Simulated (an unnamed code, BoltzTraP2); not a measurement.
# Carriers in AlBAs2 (invented, CuAu-ordered zincblende type), part 2 of 3

Aim: where do the bands of AlBAs2 (invented, CuAu-ordered zincblende type) have their extrema, how heavy are electrons and holes, and what Seebeck coefficient follows?

unnamed code; DFT LDA, scalar-relativistic, plane waves, PAW.

So far, gap on the ground-state mesh (eV): step 2 (a first look on a coarse mesh) 0.658; step 3 (relaxing cell and atoms) 0.550; step 4 (relaxing cell and atoms, k-mesh 10×10×8, smearing width 0.02 eV) 0.546. The relaxed cell has a = 3.612, c = 5.378 Å (conventional setting).

**6. Band mesh and path**

A mesh of 16×16×12 points at fixed density shows where the extrema lie and feeds the interpolation.

Input file input.yaml:

```yaml
crystal:
  lattice:
    - [3.6115566226, 0.0, 0.0]
    - [0.0, 3.6115566226, 0.0]
    - [0.0, 0.0, 5.3784622548]
  atoms:
    - { symbol: B, position: [0.0, 0.0, 0.0] }
    - { symbol: Al, position: [0.5, 0.5, 0.5] }
    - { symbol: As, position: [0.0, 0.5, 0.2106232952] }
    - { symbol: As, position: [0.5, 0.0, 0.7893767048] }
kpoints:
  mp_grid: { grid: [10, 10, 8] }
  band_path:
    path:
      - [[0.0, 0.0, 0.0], [0.0, 0.5, 0.0], [0.5, 0.5, 0.0], [0.0, 0.0, 0.0], [0.0, 0.0, 0.5], [0.0, 0.5, 0.5], [0.5, 0.5, 0.5], [0.0, 0.0, 0.5]]
      - [[0.0, 0.5, 0.0], [0.0, 0.5, 0.5]]
      - [[0.5, 0.5, 0.0], [0.5, 0.5, 0.5]]
    npoints: 8
hamiltonian:
  xc: lda
scf:
  occupations: { method: gaussian, width: 0.01 }
  n_extra_bands: 10
output:
  eigenvalues: true
  boltztrap: { nscf_kmesh: [16, 16, 12] }
checkpoint:
  read: start.run
  write: ck
  compress: false
  write_wavefunctions: false
  write_every: 100000
```

On the command line:

```console
$ dft run input.yaml --threads 2 --pin off --max-ram 5120MiB --backend cpu --events-out ev --progress --plain --runs-dir out
```

Numbers of over 12 decimals in the logs are rounded to 6 here.

The log of the run:

```text
[...]
Crystal: 4 atoms, lattice volume = 70.153 Å³
Basis set: ecut = 420 eV, 1377 PW (Γ)
Bands: 28, of which v1, the nominal top of the filled ones, is band 18 counted from 1 (17 counted from 0)
Symmetry: 8 space group operations
[...]
k-points: 105 of 800 (time reversal used)
[...]
SCF iter   1: F=—  HF=-10210.125904 eV  |F-HF|=—  |Δ(HF+E_count)|=         —  Δρ=3.14e-7  dr2=6.46e-11  ethr=6.40e-8  ⟨swp⟩=3.0  Hψ=21762  notcnv=0
eigensolver tolerance schedule: the retry pair's looser diagonalisation over-reported the residual by 356886.76 of it (diagonalisation noise at an unbounded share of the residual, at the tolerance the schedule requests for it); recorded, not acted on — ethr = c·dr2/N_el stays at c = 1.0e-1
[...]
SCF iter   6: F=-10210.125904 eV  HF=-10210.125904 eV  |F-HF|=0.00e0  |Δ(HF+E_count)|=  3.64e-12  Δρ=2.59e-8  dr2=4.41e-13  ethr=1.00e-12  ⟨swp⟩=1.0  Hψ=6300  notcnv=0
SCF 1 converged in 6 iterations: F = -10210.125904 eV  dr2 = 4.41e-13
[...]
NSCF: frozen V_eff on 75 k-points
[...]
SCF converged after 6 iterations
Free energy (F): -10210.125904 eV
[...]
Internal energy: -10210.125904 eV  (E = F + TS)
E sigma→0 (E₀):  -10210.125904 eV
Fermi energy:    9.188333 eV
[...]
--- Band table (eV; the first three rows and the last of 105) ---
  k-point 0: bands = [... 14 lower, 5.1796, 8.3564, 8.9150, 8.9150, 9.4615, 9.7097, 11.9966, 12.1149, ... 6 higher]
  k-point 1: bands = [... 14 lower, 5.2166, 7.8256, 8.7249, 8.7249, 9.4932, 9.9717, 11.8795, 12.4379, ... 6 higher]
  k-point 2: bands = [... 14 lower, 5.3141, 6.8080, 8.3270, 8.3270, 9.6075, 10.3265, 11.7222, 13.1173, ... 6 higher]
  k-point 104: bands = [... 14 lower, 4.0917, 4.1607, 4.4766, 4.4766, 12.6566, 12.6566, 12.7644, 14.1849, ... 6 higher]
```

Elapsed: 30 s, on 2 threads of Arm Neoverse V2, shared host; peak memory 0.51 GiB; 60 s of CPU time.

Electronic bands along the path, in eV, zero at the Fermi level of the run; v1 is the highest filled band, c1 the lowest empty one:

| point | v4 | v3 | v2 | v1 | c1 | c2 | c3 | c4 |
| --- | --- | --- | --- | --- | --- | --- | --- | --- |
| Γ | -4.01 | -0.83 | -0.27 | -0.27 | 0.27 | 0.52 | 2.81 | 2.93 |
| halfway | -3.59 | -3.39 | -2.30 | -0.49 | 0.88 | 2.79 | 3.50 | 3.57 |
| X | -5.23 | -4.39 | -2.96 | -0.99 | 1.74 | 3.31 | 3.75 | 4.73 |
| halfway | -4.77 | -4.46 | -4.09 | -2.87 | 1.19 | 2.13 | 2.85 | 3.16 |
| M | -4.40 | -4.01 | -4.01 | -3.29 | 0.39 | 0.39 | 0.83 | 1.02 |
| halfway | -5.11 | -4.01 | -2.79 | -2.33 | 1.04 | 2.80 | 4.12 | 4.33 |
| Γ | -4.01 | -0.83 | -0.27 | -0.27 | 0.27 | 0.52 | 2.81 | 2.93 |
| halfway | -3.87 | -2.38 | -0.86 | -0.86 | 0.42 | 1.14 | 2.53 | 3.93 |
| Z | -3.71 | -3.71 | -1.36 | -1.36 | 0.71 | 1.22 | 3.00 | 3.92 |
| halfway | -3.36 | -2.99 | -2.44 | -1.11 | 1.36 | 3.02 | 3.05 | 3.80 |
| R | -2.90 | -2.21 | -2.12 | -0.90 | 0.43 | 1.96 | 2.97 | 3.83 |
| halfway | -5.01 | -3.62 | -3.06 | -2.89 | 2.04 | 2.89 | 3.10 | 3.44 |
| A | -5.10 | -5.03 | -4.71 | -4.71 | 3.47 | 3.47 | 3.58 | 5.00 |
| halfway | -4.71 | -4.27 | -2.41 | -1.81 | 2.10 | 2.12 | 4.41 | 4.62 |
| Z | -3.71 | -3.71 | -1.36 | -1.36 | 0.71 | 1.22 | 3.00 | 3.92 |
| jump to X | -5.23 | -4.39 | -2.96 | -0.99 | 1.74 | 3.31 | 3.75 | 4.73 |
| halfway | -3.43 | -3.38 | -2.93 | -0.95 | 1.34 | 3.14 | 3.19 | 3.84 |
| R | -2.90 | -2.21 | -2.12 | -0.90 | 0.43 | 1.96 | 2.97 | 3.83 |
| jump to M | -4.40 | -4.01 | -4.01 | -3.29 | 0.39 | 0.39 | 0.83 | 1.02 |
| halfway | -4.77 | -4.40 | -4.40 | -4.10 | 1.52 | 1.52 | 1.83 | 2.41 |
| A | -5.10 | -5.03 | -4.71 | -4.71 | 3.47 | 3.47 | 3.58 | 5.00 |

The path shows a nearly direct (within 0.01 eV) gap of 0.54 eV (valence top at Γ, conduction bottom between M and Γ).

**7. Search between mesh points**

An extremum need not lie on a mesh point. Small steps around each candidate give slope and curvature, and a Newton step moves towards the true extremum.

input.yaml, the sections that differ from step 6:

```yaml
kpoints:
  mp_grid: { grid: [10, 10, 8] }
output:
  eigenvalues: true
  eigenstates:
    kpoints:
      - [0.4375, 0.4375, 0.0]
      - [0.465478541, 0.4375, 0.0]
      - [0.4375, 0.465478541, 0.0]
      - [0.4375, 0.4375, 0.041666667]
      - [0.457283816, 0.457283816, 0.0]
      - [0.457283816, 0.417716184, 0.0]
      - [0.457283816, 0.4375, 0.029462783]
      - [0.457283816, 0.4375, -0.029462783]
      - [0.4375, 0.457283816, 0.029462783]
      - [0.4375, 0.457283816, -0.029462783]
      - [0.409521459, 0.4375, 0.0]
      - [0.4375, 0.409521459, 0.0]
      - [0.4375, 0.4375, -0.041666667]
      - [0.417716184, 0.417716184, 0.0]
      - [0.417716184, 0.457283816, 0.0]
      - [0.417716184, 0.4375, -0.029462783]
      - [0.417716184, 0.4375, 0.029462783]
      - [0.4375, 0.417716184, -0.029462783]
      - [0.4375, 0.417716184, 0.029462783]
# crystal, hamiltonian, scf, checkpoint: as in step 6
```

The log of the run:

```text
[...]
Crystal: 4 atoms, lattice volume = 70.153 Å³
Basis set: ecut = 420 eV, 1377 PW (Γ)
Bands: 28, of which v1, the nominal top of the filled ones, is band 18 counted from 1 (17 counted from 0)
Symmetry: 8 space group operations
[...]
k-points: 105 of 800 (time reversal used)
[...]
SCF iter   6: F=-10210.125904 eV  HF=-10210.125904 eV  |F-HF|=0.00e0  |Δ(HF+E_count)|=  3.64e-12  Δρ=2.59e-8  dr2=4.41e-13  ethr=1.00e-12  ⟨swp⟩=1.0  Hψ=6300  notcnv=0
SCF 1 converged in 6 iterations: F = -10210.125904 eV  dr2 = 4.41e-13
[...]
SCF converged after 6 iterations
Free energy (F): -10210.125904 eV
[...]
Internal energy: -10210.125904 eV  (E = F + TS)
E sigma→0 (E₀):  -10210.125904 eV
Fermi energy:    9.188333 eV
[...]
--- Band table (eV; the first three rows and the last of 105) ---
  k-point 0: bands = [... 14 lower, 5.1796, 8.3564, 8.9150, 8.9150, 9.4615, 9.7097, 11.9966, 12.1149, ... 6 higher]
  k-point 1: bands = [... 14 lower, 5.2166, 7.8256, 8.7249, 8.7249, 9.4932, 9.9717, 11.8795, 12.4379, ... 6 higher]
  k-point 2: bands = [... 14 lower, 5.3141, 6.8080, 8.3270, 8.3270, 9.6075, 10.3265, 11.7222, 13.1173, ... 6 higher]
  k-point 104: bands = [... 14 lower, 4.0917, 4.1607, 4.4766, 4.4766, 12.6566, 12.6566, 12.7644, 14.1849, ... 6 higher]
```

Wall time 10 s (2 threads); peak memory 0.47 GiB; 20 s of CPU time.

**8. Locating the extrema**

input.yaml, the sections that differ from step 7:

```yaml
output:
  eigenvalues: true
  eigenstates:
    kpoints:
      - [0.42337627, 0.42337627, 0.0]
      - [0.432702451, 0.42337627, 0.0]
      - [0.42337627, 0.432702451, 0.0]
      - [0.42337627, 0.42337627, 0.013888889]
      - [0.429970876, 0.429970876, 0.0]
      - [0.429970876, 0.416781665, 0.0]
      - [0.429970876, 0.42337627, 0.009820928]
      - [0.429970876, 0.42337627, -0.009820928]
      - [0.42337627, 0.429970876, 0.009820928]
      - [0.42337627, 0.429970876, -0.009820928]
      - [0.41405009, 0.42337627, 0.0]
      - [0.42337627, 0.41405009, 0.0]
      - [0.42337627, 0.42337627, -0.013888889]
      - [0.416781665, 0.416781665, 0.0]
      - [0.416781665, 0.429970876, 0.0]
      - [0.416781665, 0.42337627, -0.009820928]
      - [0.416781665, 0.42337627, 0.009820928]
      - [0.42337627, 0.416781665, -0.009820928]
      - [0.42337627, 0.416781665, 0.009820928]
# crystal, kpoints, hamiltonian, scf, checkpoint: as in step 7
```

The log of the run:

```text
[...]
Crystal: 4 atoms, lattice volume = 70.153 Å³
Basis set: ecut = 420 eV, 1377 PW (Γ)
Bands: 28, of which v1, the nominal top of the filled ones, is band 18 counted from 1 (17 counted from 0)
Symmetry: 8 space group operations
[...]
k-points: 105 of 800 (time reversal used)
[...]
--- Band table (eV; the first three rows and the last of 105) ---
  k-point 0: bands = [... 14 lower, 5.1796, 8.3564, 8.9150, 8.9150, 9.4615, 9.7097, 11.9966, 12.1149, ... 6 higher]
  k-point 1: bands = [... 14 lower, 5.2166, 7.8256, 8.7249, 8.7249, 9.4932, 9.9717, 11.8795, 12.4379, ... 6 higher]
  k-point 2: bands = [... 14 lower, 5.3141, 6.8080, 8.3270, 8.3270, 9.6075, 10.3265, 11.7222, 13.1173, ... 6 higher]
  k-point 104: bands = [... 14 lower, 4.0917, 4.1607, 4.4766, 4.4766, 12.6566, 12.6566, 12.7644, 14.1849, ... 6 higher]
[key lines of the parts left out:]
SCF converged after 6 iterations
Free energy (F): -10210.125904 eV
Fermi energy:    9.188333 eV
```

Elapsed: 10 s, on 2 threads; peak memory 0.46 GiB.

**9. Curvature at the band edges**

The curvature is taken from levels at small steps around each extremum, in 13 directions and at two step lengths.

input.yaml, the sections that differ from step 8:

```yaml
output:
  eigenvalues: true
  eigenstates:
    kpoints:
      - [0.423005554, 0.423005554, 0.0]
      - [0.427603931, 0.423005554, 0.0]
      - [0.423005554, 0.427603931, 0.0]
      - [0.423005554, 0.423005554, 0.006848071]
      - [0.426257097, 0.426257097, 0.0]
      - [0.426257097, 0.419754011, 0.0]
      - [0.426257097, 0.423005554, 0.004842317]
      - [0.426257097, 0.423005554, -0.004842317]
      [... 204 more points cut here ...]
# crystal, kpoints, hamiltonian, scf, checkpoint: as in step 8
```

The log of the run:

```text
[...]
Crystal: 4 atoms, lattice volume = 70.153 Å³
Basis set: ecut = 420 eV, 1377 PW (Γ)
Bands: 28, of which v1, the nominal top of the filled ones, is band 18 counted from 1 (17 counted from 0)
Symmetry: 8 space group operations
[...]
k-points: 105 of 800 (time reversal used)
[...]
SCF iter   6: F=-10210.125904 eV  HF=-10210.125904 eV  |F-HF|=0.00e0  |Δ(HF+E_count)|=  3.64e-12  Δρ=2.59e-8  dr2=4.41e-13  ethr=1.00e-12  ⟨swp⟩=1.0  Hψ=6300  notcnv=0
SCF 1 converged in 6 iterations: F = -10210.125904 eV  dr2 = 4.41e-13
[...]
SCF converged after 6 iterations
Free energy (F): -10210.125904 eV
[...]
Internal energy: -10210.125904 eV  (E = F + TS)
E sigma→0 (E₀):  -10210.125904 eV
Fermi energy:    9.188333 eV
[...]
--- Band table (eV; the first three rows and the last of 105) ---
  k-point 0: bands = [... 14 lower, 5.1796, 8.3564, 8.9150, 8.9150, 9.4615, 9.7097, 11.9966, 12.1149, ... 6 higher]
  k-point 1: bands = [... 14 lower, 5.2166, 7.8256, 8.7249, 8.7249, 9.4932, 9.9717, 11.8795, 12.4379, ... 6 higher]
  k-point 2: bands = [... 14 lower, 5.3141, 6.8080, 8.3270, 8.3270, 9.6075, 10.3265, 11.7222, 13.1173, ... 6 higher]
  k-point 104: bands = [... 14 lower, 4.0917, 4.1607, 4.4766, 4.4766, 12.6566, 12.6566, 12.7644, 14.1849, ... 6 higher]
```

Wall time 23 s (2 threads); peak memory 0.46 GiB.

This step gave:

```
gap                             : 0.5328 eV
least direct gap at the extrema : 0.5465 eV
```

Principal masses from central differences at 0.008 and 0.03 1/Å; none where several bands meet, where no mass tensor could be fitted or where the gap at the point is too small for a parabola. Band extrema:

| band | point | k1 | k2 | k3 | valleys in the zone | degeneracy | E - E_VBM (eV) | direct gap there (eV) | m1 (m_e) | m2 (m_e) | m3 (m_e) | DOS mass of one valley (m_e) | conductivity mass (m_e) | non-parabolicity (1/eV) |
| --- | --- | --- | --- | --- | --- | --- | --- | --- | --- | --- | --- | --- | --- | --- |
| conduction | Γ-M 0.85 | 0.423 | 0.423 | 0 | 4 | 1 | 0.5328 | 3.5 | 0.333 | 0.354 | 0.666 | 0.428 | 0.409 | - |
| conduction | Γ | 0 | 0 | 0 | 1 | 1 | 0.5465 | 0.5465 | 0.267 | 0.267 | 4.57 | 0.689 | 0.389 | - |
| conduction | R | 0 | -0.5 | -0.5 | 2 | 1 | 0.7048 | 1.327 | 0.172 | 0.196 | 0.415 | 0.241 | 0.225 | - |
| valence | Γ | 0 | 0 | 0 | 1 | 2 | 0 | 0.5465 | - | - | - | - | - | - |

Cartesian directions of the cell. Directional masses, by row:

| band | point | branch from the edge | offset from the edge (eV) | m along 100 (m_e) | m along 010 (m_e) | m along 001 (m_e) | m along 110 (m_e) | m along 101 (m_e) | m along 011 (m_e) | m along 111 (m_e) |
| --- | --- | --- | --- | --- | --- | --- | --- | --- | --- | --- |
| conduction | Γ-M 0.85 | 1 | 0 | 0.462 | 0.462 | 0.333 | 0.669 | 0.387 | 0.387 | 0.499 |
| conduction | Γ | 1 | 0 | 0.268 | 0.268 | 4.4 | 0.267 | 0.506 | 0.506 | 0.389 |
| conduction | R | 1 | 0 | 0.172 | 0.415 | 0.196 | 0.243 | 0.183 | 0.267 | 0.225 |
| valence | Γ | 1 | 0 | 4.3 | 4.3 | 0.383 | 0.285 | 0.706 | 0.706 | 0.312 |
| valence | Γ | 2 | 0 | 0.0939 | 0.0939 | 0.383 | 0.135 | 0.15 | 0.15 | 0.172 |

The band alignment (eV, zero at the valence-band maximum):

|  | energy (eV) |
| --- | --- |
| conduction Γ-M 0.85 | 0.53 |
| conduction Γ | 0.55 |
| conduction R | 0.70 |
| valence Γ | 0.00 |
| valence Γ | 0.00 |

The refined gap is 0.533 eV, 14 meV under the value on the ground-state mesh, which misses an extremum.

(Part 2 of 3 ends here.)

[Launcher and loader lines and one remark on files are left out of these logs.]

[Logs are printed without paths, hosts, clocks, repeated set-up lines and the standing remarks that a program may print on its own settings, such as how far it seeks lower states.]

[Hosts, paths, dates, database ids (printed as entryN), source tags and the programs' standing remarks are cut or masked in the printed files.]
